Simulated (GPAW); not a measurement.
# Calculated records

```
! title: Screening of a field by V2COS MXene monolayer
! method: GPAW, PAW setups; slab in vacuum (and 2 further levels or steps)
! program: GPAW 26.7.0
! settings of one run: mode pw, cutoff 500 eV, PBE, k mesh (12, 12), fermi-dirac smearing, smearing width 0.05 eV, nbands 160, dipole on, probe 5.8 Å, vac 8 Å, collinear spin, starting moments 0 2 0 2 0 μB
! cost: 10 runs, 2 h in all on 1 thread of Arm Neoverse V2, shared host (the runs of this entry)
! notes: The relaxation of atoms and cell ran in a fully periodic cell without the dipole layer, so the atoms of this polar layer felt a small spurious field. One magnetic start was tried; another order may lie lower. The layer’s cell and atoms come from the relaxation; spin-orbit coupling and temperature are left out.
! work function, upper and lower face: 6.550 and 5.281 eV
! dipole along the normal: -0.0538 e Å
! induced dipole per field: 0.274 e Å per V/Å
! out-of-plane polarisability per area, α/(ε0 A): 6.49 Å
CELL_PARAMETERS angstrom
2.96793 0.00000 0.00000
-1.48397 2.57030 0.00000
0.00000 0.00000 20.91810
ATOMIC_POSITIONS crystal
S 0.33334 0.66667 0.38244
V 0.66667 0.33333 0.46017
C 0.00000 0.00000 0.51291
V 0.33334 0.66667 0.57001
O 0.66667 0.33333 0.61756
```

[Logs are printed without paths, hosts, clocks, repeated set-up lines and the standing remarks that a program may print on its own settings, such as how far it seeks lower states.]

[Hosts, paths, dates, database ids (printed as entryN), source tags and the programs' standing remarks are cut or masked in the printed files.]
